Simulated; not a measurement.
# MoSeS monolayer, Janus: vibrational entropy S against temperature, fitted and tested on a withheld row

System: MoSeS monolayer, Janus, 1 Mo, 1 S and 1 Se in the cell. Cell as run: a = 3.203, b = 3.203, c = 30.400 Å, angles 90.0, 90.0, 120.0°, 3 atoms. From the study “Lattice dynamics of MoSeS monolayer, Janus”.

Method: DFT PBEsol, scalar-relativistic, plane waves, PAW. Settings shared by all rows: cutoff 420 eV, 12×12×1 k-mesh, 6×6×1 q-mesh, fixed occupations. Values taken over the cell's volume include its vacuum. The program's warnings: phonon interpolation lacks quadrupole term. Without the field, the optical modes at Γ span 207 to 442 cm⁻¹. In a sheet or slab the interpolated bending branch near Γ is rough, since the rotational sum rule isn't imposed. The starting cell was built on a prototype and not taken from a measurement. These are harmonic frequencies at zero temperature: anharmonic shifts, linewidths and thermal expansion are left out.

Harmonic thermodynamic functions per atom, from the density of states. Interpolated from a 6×6×1 q mesh.

The table, with one value held back:

```
temperature (K)  vibrational entropy S (J/mol-atom/K)
              0                                  0.00
            100                                  6.64
            200                                 17.02
            300                                 25.35
            400                                 31.84
            500                                 37.07
            600                                     ?
            700                                 45.17
            800                                 48.42
            900                                 51.31
           1000                                 53.90
```

**Question.** Choose a law, fit it, and give the withheld vibrational entropy S (temperature = 600 K).

**Law.** At high temperature the harmonic entropy is S = 3R [ln(T/θ₀) + 1] + b/T², with kθ₀ the geometric mean of ħω, so S − 3R ln T is a straight line in 1/T² (3R = 24.943 J/(mol K), T in K). Only rows from 300 K up are used. In symbols, S − 3R ln T = c0 + c1 (10⁴/T²), with vibrational entropy S in J/mol-atom/K.

**Fit.** Least squares on 7 rows: the means are 0.0388556 for 10⁴/T² and -117.971 for S − 3R ln T; the sums about the means are Sxx = 0.00819644 and Sxy = 0.120275. So c1 = Sxy/Sxx = 14.6741 and c0 = -117.971 − c1 × 0.0388556 = -118.541.

| temperature (K) | 10⁴/T² | S − 3R ln T | computed | fit | computed − fit |
| --- | --- | --- | --- | --- | --- |
| 300 | 0.11111 | -116.9217 | 25.35 | 25.361 | -0.011 |
| 400 | 0.0625 | -117.6075 | 31.84 | 31.824 | 0.016 |
| 500 | 0.04 | -117.9435 | 37.07 | 37.059 | 0.011 |
| 700 | 0.020408 | -118.2362 | 45.17 | 45.165 | 0.005 |
| 800 | 0.015625 | -118.3169 | 48.42 | 48.425 | -0.005 |
| 900 | 0.012346 | -118.3649 | 51.31 | 51.315 | -0.005 |
| 1000 | 0.01 | -118.4029 | 53.90 | 53.909 | -0.009 |

The intercept is 3R (1 − ln θ₀), so θ₀ = exp(1 − c0/3R) = 315 K, or 219 cm⁻¹.

**Prediction.** At temperature = 600 K, 10⁴/T² = 0.027778, the fit gives S − 3R ln T = -118.1334, so the law predicts 41.428 J/mol-atom/K. The computed value is 41.43 J/mol-atom/K, within one unit of its last digit of the prediction. The row lies between fitted rows, so this is an interpolation.

Cost of the run (DFPT phonons, PBEsol, MoSeS, 3 atoms, k-mesh 12×12×1, cutoff 420 eV, q-mesh 6×6×1): 7.1 min of wall time on 8 threads of Arm Neoverse V1, shared host.

[Logs are printed without paths, hosts, clocks, repeated set-up lines and the standing remarks that a program may print on its own settings, such as how far it seeks lower states.]

[Hosts, paths, dates, database ids (printed as entryN), source tags and the programs' standing remarks are cut or masked in the printed files.]
